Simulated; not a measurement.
## The 2H-MoSTe monolayer between two gates

Wanted: Fermi level and gate voltage of the 2H-MoSTe monolayer as it is charged.

Method: plane-wave DFT, PBE-D3(BJ), built-in PAW.

### Step 1. The starting structure

The cell holds 3 atoms: 1 Te, 1 Mo and 1 S. Cell: a = 3.365 Å, b = 3.365 Å, c = 37.999 Å, α = 90.0°, β = 90.0°, γ = 120.0°. Vacuum lies along c.

### Step 2. Relaxing the slab

The starting cell is a guess, so the in-plane lattice and the atoms are relaxed first, with the slab cut off from its images along the normal.

Input file input.yaml:

```yaml
crystal:
  lattice:
    - [3.365, 0.0, 0.0]
    - [-1.6825, 2.9141754837, 0.0]
    - [0.0, 0.0, 37.999351553]
  atoms:
    - { symbol: Te, position: [0.3333333333, 0.6666666667, 0.4539551149] }
    - { symbol: Mo, position: [0.0, 0.0, 0.5065045491] }
    - { symbol: S, position: [0.3333333333, 0.6666666667, 0.5460448851] }
  periodic: [true, true, false]
kpoints:
  mp_grid: { grid: [12, 12, 1] }
hamiltonian:
  xc: pbe
  dispersion: d3bj
scf:
  occupations: { method: fermi_dirac, width: 0.05 }
  convergence: { dr2_threshold: 1.0e-09 }
relax:
  f_tol: 0.004
  max_steps: 90
  cell: {}
output:
  write_potential: true
  write_density: true
  volumetric_format: npy
```

Run with:

```sh
$ dft run input.yaml --threads 4 --pin off --max-ram 6144MiB --backend cpu --events-out ev --progress --plain --runs-dir out
```

Numbers of over 12 decimals in the logs are rounded to 6 here.

What it wrote:

```text
Warning: relax.cell: scf.convergence.dr2_threshold = 1e-9 eV is looser than the 1.64624868024e-10 eV advised for a relaxation that steers and ends on the stress (1e-10 eV for each atom of the cell: 3, times the square of relax.cell.stress_2d_tol = 0.05 N/m over 13.5 Å (the atoms' height at the walk's start and 5 Å past either face), 3.704e-2 GPa, over a crystal's default 0.05). What an SCF threshold leaves in a stress goes as its square root, and in the free energy as the threshold itself, and one threshold admits the most on a small cell: [figures from the program's tests cut] Set scf.convergence.dr2_threshold to 1.64624868024e-10 eV or tighter. [rest of the remark cut]
Engine: dft, aarch64-unknown-linux-gnu
Pseudopotentials: kind: paw
Pseudopotential: Te, paw, valence charge 16, recommended cutoff 420 eV (normal), Te.paw
Pseudopotential: Mo, paw, valence charge 14, recommended cutoff 420 eV (normal), Mo.paw
Pseudopotential: S, paw, valence charge 6, recommended cutoff 420 eV (normal), S.paw
Functional definition: PBE
  parameter kappa = 0.804
  parameter beta = 0.066725
  exchange = pbe_x(kappa = kappa, mu = beta*pi^2/3)
  correlation = pbe_c(beta = beta)
Crystal: 3 atoms, lattice volume = 372.629 Å³
Basis set: ecut = 420 eV, 7363 PW (Γ), exchange–correlation on 48×48×512 points (8 copies of the dense FFT grid, shifted against one another)
Bands: 22, of which v1, the nominal top of the filled ones, is band 18 counted from 1 (17 counted from 0)
Symmetry: 6 space group operations
Space group: P3m1 (ITA 156), of the structure as read, at distance tolerance 7.2e-5 Å
k-points: 19 of 144 (time reversal used)
Non-local potential: Te, projectors of the file, l = 0: 2, l = 1: 2, l = 2: 2, l = 3: 2
Non-local potential: Mo, projectors of the file, l = 0: 3, l = 1: 2, l = 2: 2, l = 3: 1
Non-local potential: S, projectors of the file, l = 0: 2, l = 1: 2, l = 2: 2
PAW form: soft (Blöchl's): semilocal exchange-correlation on the pseudo side does not see the compensation charge
PAW one-centre angular grid: Te, 590 points (default); XC on 64 Gauss nodes
PAW one-centre angular grid: Mo, 590 points (default); XC on 64 Gauss nodes
PAW one-centre angular grid: S, 110 points (default); XC on 64 Gauss nodes
Initial density: superposition of atomic densities (neutral atoms: chi_scale 0, normalization atom), corrected by the library's trained network
Initial wavefunctions: pseudopotential atomic-orbital guess
Functional: x = pbe(κ = 0.804, μ = 0.219515), c = pbe(β = 0.066725)
SCF iter   1: F=—  HF=-12840.552602 eV  |F-HF|=—  |Δ(HF+E_count)|=         —  Δρ=2.55e-3  dr2=4.64e-2  ethr=1.77e-3  ⟨swp⟩=15.7  Hψ=3587  notcnv=0
preconditioner: auto → Resta (q_TF=auto, 1.848 Å⁻¹)  ε∞=2.3  [insulator: Δε(μ)=0.968 eV  Ē_g=7.107 eV  σ=0.050 eV  W_gap=1.00  n_scr=22 (ndim 8)  ℏωp=8.2 eV  f_vac=0.799  D(μ)=0.00/eV (n_scr^D=0)  ε∞_Penn≈2.3  vacuum switching on, ρ_ref=3.7e-3 e/Å³]
SCF iter   2: F=—  HF=-12840.568458 eV  |F-HF|=—  |Δ(HF+E_count)|=   1.59e-2  Δρ=2.46e-3  dr2=2.08e-1  ethr=1.29e-4  ⟨swp⟩=4.6  Hψ=1107  notcnv=0
SCF iter   3: F=—  HF=-12840.554732 eV  |F-HF|=—  |Δ(HF+E_count)|=   1.37e-2  Δρ=1.05e-3  dr2=8.24e-3  ethr=1.29e-4  ⟨swp⟩=3.3  Hψ=660  notcnv=0
SCF iter   4: F=—  HF=-12840.555912 eV  |F-HF|=—  |Δ(HF+E_count)|=   1.18e-3  Δρ=2.74e-4  dr2=5.52e-4  ethr=2.29e-5  ⟨swp⟩=2.0  Hψ=553  notcnv=0
SCF iter   5: F=—  HF=-12840.556099 eV  |F-HF|=—  |Δ(HF+E_count)|=   1.87e-4  Δρ=6.84e-5  dr2=3.40e-5  ethr=1.53e-6  ⟨swp⟩=3.2  Hψ=811  notcnv=0
SCF iter   6: F=—  HF=-12840.556066 eV  |F-HF|=—  |Δ(HF+E_count)|=   3.26e-5  Δρ=4.69e-5  dr2=2.94e-5  ethr=9.44e-8  ⟨swp⟩=3.4  Hψ=806  notcnv=0
SCF iter   7: F=—  HF=-12840.556065 eV  |F-HF|=—  |Δ(HF+E_count)|=   7.79e-7  Δρ=1.25e-5  dr2=2.10e-6  ethr=8.18e-8  ⟨swp⟩=2.5  Hψ=583  notcnv=0
SCF iter   8: F=—  HF=-12840.556066 eV  |F-HF|=—  |Δ(HF+E_count)|=   1.15e-6  Δρ=4.28e-6  dr2=1.15e-7  ethr=5.82e-9  ⟨swp⟩=2.9  Hψ=692  notcnv=0
SCF iter   9: F=—  HF=-12840.556067 eV  |F-HF|=—  |Δ(HF+E_count)|=   2.14e-7  Δρ=1.18e-6  dr2=7.72e-9  ethr=3.20e-10  ⟨swp⟩=3.3  Hψ=930  notcnv=0
SCF iter  10: F=—  HF=-12840.556067 eV  |F-HF|=—  |Δ(HF+E_count)|=   8.66e-9  Δρ=4.20e-7  dr2=1.92e-9  ethr=2.14e-11  ⟨swp⟩=3.1  Hψ=898  notcnv=0
SCF iter  11: F=-12840.556067 eV  HF=-12840.556067 eV  |F-HF|=1.82e-10  |Δ(HF+E_count)|=  4.53e-10  Δρ=1.16e-7  dr2=7.42e-11  ethr=2.78e-12  ⟨swp⟩=12.6  Hψ=3272  notcnv=0
SCF 1 converged in 11 iterations: F = -12840.556067 eV  dr2 = 7.42e-11
  greatest PAW one-centre occupation: 0.998 electrons in one spin orbital (limit 2), on the Mo atom at site 1 (counted from 0), in its partial waves of l = 0
relax step   1: F+E_penalty+E_count = -12840.55606665 eV  Δ(F+E_penalty+E_count) = +0.000e0 eV  max|allowed force component| = 1.147e0 eV/Å  Δτ_max = 0.0000 Å  P = -3.345 N/m  Ω = 372.629 Å³  fix = [c, alpha, beta]  reactions: c +0.000 N/m  (11 SCF iters, accepted)
Crystal: 3 atoms, lattice volume = 367.144 Å³
Basis set: ecut = 420 eV, 7291 PW (Γ), exchange–correlation on 48×48×512 points (8 copies of the dense FFT grid, shifted against one another)
Initial density: handed on by an earlier stage of this run
Initial wavefunctions: those handed on with the density
iter 1 solved again at ethr=5.61e-4 eV; its pass at ethr=3.10e-3 eV (dr2=2.02e-1 eV) is discarded
SCF iter   1: F=—  HF=-12840.421655 eV  |F-HF|=—  |Δ(HF+E_count)|=         —  Δρ=5.74e-3  dr2=2.06e-1  ethr=5.61e-4  ⟨swp⟩=2.0  Hψ=3743  notcnv=0
preconditioner: auto → Resta (q_TF=auto, 1.853 Å⁻¹)  ε∞=2.2  [insulator: Δε(μ)=0.853 eV  Ē_g=7.613 eV  σ=0.050 eV  W_gap=1.00  n_scr=22 (ndim 8)  ℏωp=8.2 eV  f_vac=0.808  D(μ)=0.00/eV (n_scr^D=0)  ε∞_Penn≈2.2  vacuum switching on, ρ_ref=4.2e-3 e/Å³]
SCF iter   2: F=—  HF=-12840.424804 eV  |F-HF|=—  |Δ(HF+E_count)|=   3.15e-3  Δρ=4.71e-3  dr2=2.29e-1  ethr=5.61e-4  ⟨swp⟩=3.1  Hψ=721  notcnv=0
SCF iter   3: F=—  HF=-12840.392273 eV  |F-HF|=—  |Δ(HF+E_count)|=   3.25e-2  Δρ=1.95e-3  dr2=8.91e-3  ethr=5.61e-4  ⟨swp⟩=2.7  Hψ=666  notcnv=0
SCF iter   4: F=—  HF=-12840.396567 eV  |F-HF|=—  |Δ(HF+E_count)|=   4.29e-3  Δρ=1.24e-3  dr2=2.53e-2  ethr=2.47e-5  ⟨swp⟩=2.5  Hψ=976  notcnv=0
SCF iter   5: F=—  HF=-12840.394190 eV  |F-HF|=—  |Δ(HF+E_count)|=   2.38e-3  Δρ=5.46e-4  dr2=2.90e-3  ethr=2.47e-5  ⟨swp⟩=2.8  Hψ=657  notcnv=0
SCF iter   6: F=—  HF=-12840.393791 eV  |F-HF|=—  |Δ(HF+E_count)|=   3.99e-4  Δρ=1.69e-4  dr2=2.96e-4  ethr=8.06e-6  ⟨swp⟩=3.7  Hψ=813  notcnv=0
SCF iter   7: F=—  HF=-12840.393766 eV  |F-HF|=—  |Δ(HF+E_count)|=   2.46e-5  Δρ=5.42e-5  dr2=3.05e-5  ethr=8.23e-7  ⟨swp⟩=2.7  Hψ=678  notcnv=0
[...]
Crystal: 3 atoms, lattice volume = 365.479 Å³
Basis set: ecut = 420 eV, 7267 PW (Γ), exchange–correlation on 48×48×512 points (8 copies of the dense FFT grid, shifted against one another)
iter 1 solved again at ethr=3.36e-4 eV; its pass at ethr=3.10e-3 eV (dr2=1.21e-1 eV) is discarded
SCF iter   1: F=—  HF=-12840.652439 eV  |F-HF|=—  |Δ(HF+E_count)|=         —  Δρ=4.40e-3  dr2=1.22e-1  ethr=3.36e-4  ⟨swp⟩=2.2  Hψ=3549  notcnv=0
preconditioner: auto → Resta (q_TF=auto, 1.854 Å⁻¹)  ε∞=2.2  [insulator: Δε(μ)=1.216 eV  Ē_g=7.402 eV  σ=0.050 eV  W_gap=1.00  n_scr=22 (ndim 8)  ℏωp=8.2 eV  f_vac=0.799  D(μ)=0.00/eV (n_scr^D=0)  ε∞_Penn≈2.2  vacuum switching on, ρ_ref=4.0e-3 e/Å³]
SCF iter   2: F=—  HF=-12840.655879 eV  |F-HF|=—  |Δ(HF+E_count)|=   3.44e-3  Δρ=3.62e-3  dr2=1.76e-1  ethr=3.36e-4  ⟨swp⟩=3.7  Hψ=788  notcnv=0
SCF iter   3: F=—  HF=-12840.636137 eV  |F-HF|=—  |Δ(HF+E_count)|=   1.97e-2  Δρ=1.55e-3  dr2=8.93e-3  ethr=3.36e-4  ⟨swp⟩=2.9  Hψ=747  notcnv=0
SCF iter   4: F=—  HF=-12840.638398 eV  |F-HF|=—  |Δ(HF+E_count)|=   2.26e-3  Δρ=1.15e-3  dr2=2.93e-2  ethr=2.48e-5  ⟨swp⟩=3.2  Hψ=958  notcnv=0
SCF iter   5: F=—  HF=-12840.636067 eV  |F-HF|=—  |Δ(HF+E_count)|=   2.33e-3  Δρ=2.59e-4  dr2=2.30e-4  ethr=2.48e-5  ⟨swp⟩=2.5  Hψ=614  notcnv=0
SCF iter   6: F=—  HF=-12840.636047 eV  |F-HF|=—  |Δ(HF+E_count)|=   1.96e-5  Δρ=6.99e-5  dr2=2.53e-5  ethr=6.39e-7  ⟨swp⟩=4.1  Hψ=996  notcnv=0
SCF iter   7: F=—  HF=-12840.636002 eV  |F-HF|=—  |Δ(HF+E_count)|=   4.47e-5  Δρ=1.66e-5  dr2=1.58e-6  ethr=7.03e-8  ⟨swp⟩=2.7  Hψ=659  notcnv=0
SCF iter   8: F=—  HF=-12840.635995 eV  |F-HF|=—  |Δ(HF+E_count)|=   7.56e-6  Δρ=3.64e-6  dr2=7.28e-8  ethr=4.38e-9  ⟨swp⟩=3.4  Hψ=869  notcnv=0
SCF iter   9: F=—  HF=-12840.635995 eV  |F-HF|=—  |Δ(HF+E_count)|=   5.73e-8  Δρ=9.85e-7  dr2=4.39e-9  ethr=2.02e-10  ⟨swp⟩=3.6  Hψ=1018  notcnv=0
SCF iter  10: F=-12840.635995 eV  HF=-12840.635995 eV  |F-HF|=5.60e-10  |Δ(HF+E_count)|=   2.00e-9  Δρ=2.37e-7  dr2=3.00e-10  ethr=2.78e-12  ⟨swp⟩=13.1  Hψ=3465  notcnv=0
SCF 3 converged in 10 iterations: F = -12840.635995 eV  dr2 = 3.00e-10
relax step   3: F+E_penalty+E_count = -12840.63599496 eV  Δ(F+E_penalty+E_count) = -7.993e-2 eV  max|allowed force component| = 2.758e-1 eV/Å  Δτ_max = 0.0498 Å  P = -0.699 N/m  Ω = 365.479 Å³  energy of the carried Pulay correction = +1.947e-4 eV  fix = [c, alpha, beta]  reactions: c -0.000 N/m  (10 SCF iters, accepted)
[...]
relax step   4: F+E_penalty+E_count = -12840.63996615 eV  Δ(F+E_penalty+E_count) = -3.971e-3 eV  max|allowed force component| = 4.494e-2 eV/Å  Δτ_max = 0.0183 Å  P = +0.071 N/m  Ω = 364.349 Å³  energy of the carried Pulay correction = +2.258e-4 eV  fix = [c, alpha, beta]  reactions: c +0.000 N/m  (9 SCF iters, accepted)
[...]
relax step   5: F+E_penalty+E_count = -12840.64006582 eV  Δ(F+E_penalty+E_count) = -9.967e-5 eV  max|allowed force component| = 3.139e-3 eV/Å  Δτ_max = 0.0030 Å  P = +0.001 N/m  Ω = 364.280 Å³  energy of the carried Pulay correction = +2.277e-4 eV  fix = [c, alpha, beta]  reactions: c +0.000 N/m  (8 SCF iters, accepted)
Initial wavefunctions: pseudopotential atomic-orbital guess (no wavefunctions were taken with the density)
iter 1 solved again at ethr=1.54e-7 eV; its pass at ethr=3.10e-3 eV (dr2=5.55e-5 eV) is discarded
SCF iter   1: F=—  HF=-12840.639891 eV  |F-HF|=—  |Δ(HF+E_count)|=         —  Δρ=1.26e-5  dr2=8.20e-8  ethr=1.54e-7  ⟨swp⟩=6.7  Hψ=5707  notcnv=0
preconditioner: auto → Resta (q_TF=auto, 1.855 Å⁻¹)  ε∞=2.2  [insulator: Δε(μ)=1.190 eV  Ē_g=7.401 eV  σ=0.050 eV  W_gap=1.00  n_scr=22 (ndim 8)  ℏωp=8.3 eV  f_vac=0.801  D(μ)=0.00/eV (n_scr^D=0)  ε∞_Penn≈2.2  vacuum switching on, ρ_ref=4.0e-3 e/Å³]
SCF iter   2: F=—  HF=-12840.639829 eV  |F-HF|=—  |Δ(HF+E_count)|=   6.18e-5  Δρ=6.28e-6  dr2=2.21e-8  ethr=2.28e-10  ⟨swp⟩=4.6  Hψ=1235  notcnv=0
SCF iter   3: F=—  HF=-12840.639829 eV  |F-HF|=—  |Δ(HF+E_count)|=   3.75e-8  Δρ=1.90e-6  dr2=1.21e-7  ethr=6.14e-11  ⟨swp⟩=2.7  Hψ=820  notcnv=0  recentre
SCF iter   4: F=—  HF=-12840.639829 eV  |F-HF|=—  |Δ(HF+E_count)|=   8.72e-9  Δρ=1.06e-6  dr2=5.06e-9  ethr=6.14e-11  ⟨swp⟩=3.1  Hψ=681  notcnv=0
SCF iter   5: F=-12840.639829 eV  HF=-12840.639829 eV  |F-HF|=8.19e-10  |Δ(HF+E_count)|=  6.08e-10  Δρ=2.26e-7  dr2=8.36e-11  ethr=2.78e-12  ⟨swp⟩=14.8  Hψ=4093  notcnv=0
SCF 6 converged in 5 iterations: F = -12840.639829 eV  dr2 = 8.36e-11
relax step   6: F+E_penalty+E_count = -12840.63982882 eV  Δ(F+E_penalty+E_count) = +2.370e-4 eV  max|allowed force component| = 3.094e-3 eV/Å  Δτ_max = 0.0000 Å  P = +0.002 N/m  Ω = 364.280 Å³  fix = [c, alpha, beta]  reactions: c +0.000 N/m  stress off target by 1.80e-3 N/m on what of the cell is left free  SCF on the basis re-selected at this cell (its energy is not comparable with the rows above)  (5 SCF iters)
basis re-selected at this cell: Δ(F+E_penalty+E_count) = +2.370e-4 eV, ΔP = +0.001 N/m vs the last step (what re-selecting the basis moved, of the pressure what is left beyond the Pulay correction that the steps carried, after the strain that the cell walked since its last selection, with what the two solves' SCF thresholds leave and, on support functions, any second-order correction that the steps lacked; it is no m [...]
SCF converged after 5 iterations
Free energy (F): -12840.639829 eV
Harris-Foulkes:  -12840.639829 eV  (|F-HF|=8.19e-10)
Internal energy: -12840.639828 eV  (E = F + TS)
E sigma→0 (E₀):  -12840.639828 eV
Entropy (-TS):   -0.000001 eV (-0.000 meV/atom)
Fermi energy:    -4.596757 eV
--- Per-component energies (eV) ---
  E_band       = -973.806139
  E_kinetic    = 730.141084
  E_local      = -99076.206400  (includes V_loc(G=0)·N_el)
  E_nonlocal   = -138.603302
  E_hartree    = 49230.814628
  E_xc         = -405.592954
  E_vxc        = -421.564671  (∫ρ·V_xc dr)
  E_paw        = -8464.219538  (= ΣΔE_a)
  E_vpaw       = -529.201292  (= ΣTr[D̂ρ^β])
  E_aug_tail   = -0.000149  (compensation charges beyond the density's cutoff)
  E_ewald      = 45284.109410
  E_disp       = -1.082607  (pairwise vdW)
  E_smearing   = -0.000001  (= −TS)
  E_closure    = -0.000000  (closes the sum)
  Σ components = -12840.639829   (vs F -12840.639829, Δ=0.00e0)
--- Forces (eV/Å), atoms counted from 1 ---
  atom   1  Te    -0.00000000    -0.00000000     0.00045257
  atom   2  Mo     0.00000000     0.00000000     0.00264048
  atom   3  S      0.00000000    -0.00000000    -0.00309445
  max |Σ_I F_I| component: 1.40e-6 eV/Å
--- 2D stress c σ (N/m, compression-positive) ---
        0.001803      -0.000000       0.000000
        0.000000       0.001803      -0.000000
        0.000000      -0.000000       0.000000
  P = ½ c Tr σ = 0.0018 N/m
--- Band table (eV; the first three rows and the last of 19) ---
  k-point 0: bands = [... 14 lower, -7.7568, -6.0870, -6.0870, -5.1646, -2.5565, -2.5565, -1.4269, -1.4269]
  k-point 1: bands = [... 14 lower, -7.5912, -6.2419, -6.1730, -5.1852, -2.6973, -2.5021, -2.0895, -1.5690]
  k-point 2: bands = [... 14 lower, -7.6798, -6.6337, -6.3013, -5.3854, -3.2168, -2.7028, -2.5863, -1.6875]
  k-point 18: bands = [... 14 lower, -8.5817, -8.3234, -7.2638, -5.4869, -3.9741, -3.0130, -2.2512, -0.8938]
  the weakly bound empty levels are not read free of the cell's end (no_gap_told)
--- Relaxed structure (5 steps of the walk, 4 accepted, 1 SCFs on fresh bases) ---
  F+E_penalty+E_count = -12840.63982882 eV   max|allowed force component| = 3.094e-3 eV/Å   (the final SCF, on the basis selected at the relaxed cell)
  cell:  # Å, volume = 364.2803 Å³
    - [3.327089, 0, 0]
    - [-1.663545, 2.881344, 0]
    - [0, 0, 37.999351553]
  atoms:
    - { symbol: Te, position: [0.333333, 0.666667, 0.455669] }
    - { symbol: Mo, position: [0, -3.700743415524894e-17, 0.505956] }
    - { symbol: S, position: [0.333333, 0.666667, 0.544879] }
```

It took 43 s on 4 threads of Arm Neoverse N1, shared host; peak memory 0.7 GiB.

Relaxation path:

```csv
step,energy less that of the first step (eV),largest force component (eV/Å),volume (Å³)
1,0.0000,1.1466,372.63
2,0.1623,2.9070,367.14
3,-0.0799,0.2758,365.48
4,-0.0839,0.0449,364.35
5,-0.0840,0.0031,364.28
6*,-0.0838,0.0031,364.28
```

Relaxation steps marked * repeat the geometry before them on a plane-wave basis chosen anew for their cell, so energy and pressure can jump there. Relaxation step 2 was tried and not accepted.

The run keeps the 6 symmetry operations that it works with, so distortions that break them were not tested.

```csv
cell as run,before,after,change
a (Å),3.365,3.327,-1.1 %
b (Å),3.365,3.327,-1.1 %
```

The atoms that moved most (Å, along periodic axes as changes of fractional coordinates times the final cell, across vacuum about the mean position):

```csv
atom,dx,dy,dz,length
Te1,0.000,0.000,0.065,0.065
S3,0.000,0.000,-0.044,0.044
Mo2,0.000,0.000,-0.021,0.021
```

The relaxed structure:

```xyz
3
Lattice="3.3271 0.0000 0.0000 -1.6635 2.8813 0.0000 0.0000 0.0000 37.9994" Properties=species:S:1:pos:R:3
Te    0.0000    1.9209   17.3151
Mo    0.0000    0.0000   19.2260
S     0.0000    1.9209   20.7051
```

The lattice constant a goes from 3.365 to 3.327 Å.

(Continued in part 2 of 3.)

[Logs are printed without paths, hosts, clocks, repeated set-up lines and the standing remarks that a program may print on its own settings, such as how far it seeks lower states.]

[Hosts, paths, dates, database ids (printed as entryN), source tags and the programs' standing remarks are cut or masked in the printed files.]

[Maps of the electrostatic potential energy from the program leave out the sawtooth potential of an applied field or a dipole correction, so their vacuum need not be flat; planar profiles and work functions include it.]
